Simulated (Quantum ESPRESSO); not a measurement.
# Effective band structure of Al7InAs8 (In on 12 % of the Al sites, one arrangement), part 2 of 2

Aim: the bands of Al7InAs8 (In on 12 % of the Al sites, one arrangement) unfolded onto the small cell's zone, to see what the second element does to them. Spin–orbit coupling is left out of the bands unless a step names it.

Quantum ESPRESSO 7.5; DFT, LDA, plane waves, ultrasoft GBRV pseudopotentials, scalar-relativistic.

So far, gap on the k-mesh (eV): step 2 (relaxing the atoms) 1.33.

The structure was built from a prototype and need not be the compound's stable phase.

**5. Unfolding onto the small cell (continued)**

A(k,E), total over k along the path and E. Zero: valence-band maximum.

Ten even steps from '_' (0.01 eV⁻¹) to '@' (3.93 eV⁻¹), each cell a mean:
```
--::::..::++@@##**++..__________________________..--****##++
____________..++**==....____________::______________..--++##
__________________..++--::__________..________::----..______
__________________..::--..::______::________--..__..--..____
______..::--::____......::::::::::..____::--__________::..__
--------..__..::..::____..--..::::..----::______________::..
....__________..--________..--------..__________________..--
____________________________________________________________
________________..________________________________________..
________..--**##@@==______________________________..::==**@@
....::++**++::--::++++..______________________..----::--==::
****++::..__::..__::--++..__________________::::..__::::::__
____________..______..::**::____________..--::____::....____
__________....______::__::****--::::------..____..::..::____
__________..__________::____::++**==..________..::__::______
________....__________..__________::::______..::__....______
________::______________::__________::--------____::________
______..________________....____________....____::..________
______::__________________..__________________::..__________
____::____________________..::____________..--::____________
..--..______________________..--::--------::..______________
::..__________________________......________________________
```
Columns: k along the path (Å⁻¹) from 0 to 3.61 (not evenly spaced); rows upwards: E (eV) from -6.00 to 4.58.

Peaks of A(k,E) at the labelled points: for each region the eleven nearest the zero at most, each over 6 % of that point's highest, and the highest may be left out; weight and spread sum the levels within three half widths or 0.3 eV, so near peaks share levels. Peaks of the spectral function:

| point | weight on | E (eV) | A (1/eV) | weight near the peak | rms spread of levels (eV) |
| --- | --- | --- | --- | --- | --- |
| L | total | -5.62 | 2.581 | 1.001 | 0.087 |
| L | total | -0.96 | 4.16 | 1.942 | 0.107 |
| L | total | -0.76 | 2.951 | 1.942 | 0.107 |
| L | total | 1.6 | 0.884 | 0.945 | 0.156 |
| L | total | 1.88 | 2.488 | 0.941 | 0.112 |
| L | total | 4.46 | 2.634 | 1.138 | 0.099 |
| Γ | total | -0.74 | 0.736 | 0.184 | 0.032 |
| Γ | total | 0 | 8.659 | 2.711 | 0 |
| Γ | total | 1.46 | 3.074 | 1.046 | 0.05 |
| Γ | total | 4.12 | 8.863 | 2.795 | 0 |
| X | total | -5.52 | 2.938 | 0.935 | 0.012 |
| X | total | -2.24 | 5.891 | 1.98 | 0.026 |
| X | total | 1.34 | 3.03 | 1.004 | 0.064 |
| X | total | 1.92 | 1.202 | 0.3 | 0.016 |
| X | total | 2.26 | 2.186 | 0.652 | 0 |
| U | total | -5.3 | 2.753 | 0.989 | 0.062 |
| U | total | -3.46 | 3.159 | 0.986 | 0 |
| U | total | -1.86 | 3.035 | 0.981 | 0.047 |
| U | total | 2.08 | 3.065 | 0.967 | 0 |
| K | total | -5.3 | 2.753 | 0.989 | 0.062 |
| K | total | -3.46 | 3.159 | 0.986 | 0 |
| K | total | -1.86 | 3.035 | 0.981 | 0.047 |
| K | total | 2.08 | 3.065 | 0.967 | 0 |

Edge weights, by row:

| state (among the solved points) | E (eV) | k1 | k2 | k3 | weight |
| --- | --- | --- | --- | --- | --- |
| valence top | 0 | 0 | 0 | 0 | 0.904 |
| valence top | 0 | 0.5 | 0.5 | 0.5 | 0.015 |
| valence top | 0 | 0 | 0 | 0.5 | 0.015 |
| valence top | 0 | 0 | 0.5 | 0 | 0.015 |
| conduction bottom | 1.332 | 0.5 | 0 | 0.5 | 0.309 |
| conduction bottom | 1.332 | 0 | 0.5 | 0.5 | 0.309 |
| conduction bottom | 1.332 | 0.5 | 0.5 | 0 | 0.309 |
| conduction bottom | 1.332 | 0 | 0 | 0 | 0.015 |

States with weight above 0.08 nearest the zero at L of the zone, within the window kept, -5.8 to 4.6 eV (levels that the program groups as degenerate share a row):

| E (eV) | weight, total |
| --- | --- |
| -5.83 | 0.20 |
| -5.63 | 0.75 |
| -1.00 | 0.50 |
| -0.95 | 0.75 |
| -0.75 | 0.70 |
| 1.59 | 0.17 |
| 1.87 | 0.71 |
| 4.46 | 0.75 |

States with weight above 0.08 nearest the zero at Γ of the zone, within the window kept, -5.8 to 4.6 eV (levels that the program groups as degenerate share a row):

| E (eV) | weight, total |
| --- | --- |
| -0.75 | 0.18 |
| 0.00 | 2.71 |
| 1.46 | 0.89 |
| 1.59 | 0.11 |
| 4.13 | 2.79 |

States with weight above 0.08 nearest the zero at X of the zone, within the window kept, -5.8 to 4.6 eV (levels that the program groups as degenerate share a row):

| E (eV) | weight, total |
| --- | --- |
| -5.55 | 0.27 |
| -5.52 | 0.67 |
| -2.27 | 1.00 |
| -2.22 | 0.98 |
| 1.33 | 0.93 |
| 1.92 | 0.26 |
| 2.26 | 0.65 |

States with weight above 0.08 nearest the zero at U of the zone, within the window kept, -5.8 to 4.6 eV (levels that the program groups as degenerate share a row):

| E (eV) | weight, total |
| --- | --- |
| -5.45 | 0.17 |
| -5.29 | 0.82 |
| -3.46 | 0.99 |
| -1.87 | 0.95 |
| 2.07 | 0.97 |

**6. What came out**

| Property | Result |
| --- | --- |
| least gap of the main run, on its meshes and path | 1.33 eV |
| valence top among the solved points | 0.00 eV, weight 0.90 at (0.00, 0.00, 0.00) of the small cell's zone |
| conduction bottom among the solved points | 1.33 eV, weight 0.31 at (0.50, 0.00, 0.50) of the small cell's zone |
| weight of the stored levels near the edges (6 eV each way at most) held by levels of under half a state | 18 %, in 7.4 levels a point |

**Reading.** In Al7InAs8 (In on 12 % of the Al sites, one arrangement), 69 % of the unfolded weight of the stored levels near the edges (6 eV each way at most) lies in levels of weight 0.8 or more, which follow one band of the small cell, and 18 % in levels under 0.5; close or degenerate levels can share a band's weight without a visible splitting, and the cell has a gap of 1.33 eV. At 21.2 eV the valence spectrum has its highest listed peaks within 10.8 eV at 1.8 eV (As 4p), 2.7 eV (As 4p) and 5.2 eV (As 4p). At 1486.7 eV the valence spectrum has its highest listed peaks within 13 eV at 1.8 eV (As 4p), 2.7 eV (As 4p), 5.2 eV (As 4p) and 10.3 eV (As 4s). The shell named is the one with most of the intensity, cross sections included, not always the one with most states there. In the main run, from 1486.7 eV towards hard X-rays the As 4s share grows by 23 points, as its cross section falls more slowly with photon energy than those of the shells it gains on. Semilocal functionals put filled localised shells such as In 4d too near the top of the filled states. The spectra rest on a 4×4×4 mesh, so closely spaced maxima can be ripples of the mesh. Spin–orbit coupling is left out, which matters for the heavy atoms here. Semilocal Kohn–Sham gaps are too small. Point labels of the unfolded spectra are those of the small cell's ideal zone; band tables of other cells use their own zones, and a strained cell shifts the points a little. One cell of 16 atoms and one direction of each star were sampled; over many such cells the split levels would merge into broadened bands.

Wall times in the study that this comes from, which may hold more runs than are used here (LDA, Al7InAs8, 16 atoms, cutoff 544.2 eV), all on 8 MPI ranks of Arm Neoverse V2, shared host:

| program | run | k-mesh | wall time |
| --- | --- | --- | --- |
| Quantum ESPRESSO's pw.x | relaxation of atoms | 4×4×4 | 68 s |
| Quantum ESPRESSO's pw.x | SCF | 4×4×4 | 18 s |
| Quantum ESPRESSO's projwfc.x | projections | 4×4×4 | 1.3 s |
| Quantum ESPRESSO's pw.x | bands at fixed density | – | 82 s |

Each time is that of one step. Some steps read the files of earlier runs, which need not all be listed here.

[Logs are printed without paths, hosts, clocks, repeated set-up lines and the standing remarks that a program may print on its own settings, such as how far it seeks lower states.]

[Hosts, paths, dates, database ids (printed as entryN), source tags and the programs' standing remarks are cut or masked in the printed files.]

[Maps of the electrostatic potential energy from the unnamed code leave out the sawtooth potential of an applied field or a dipole correction, so their vacuum need not be flat; work functions include it.]
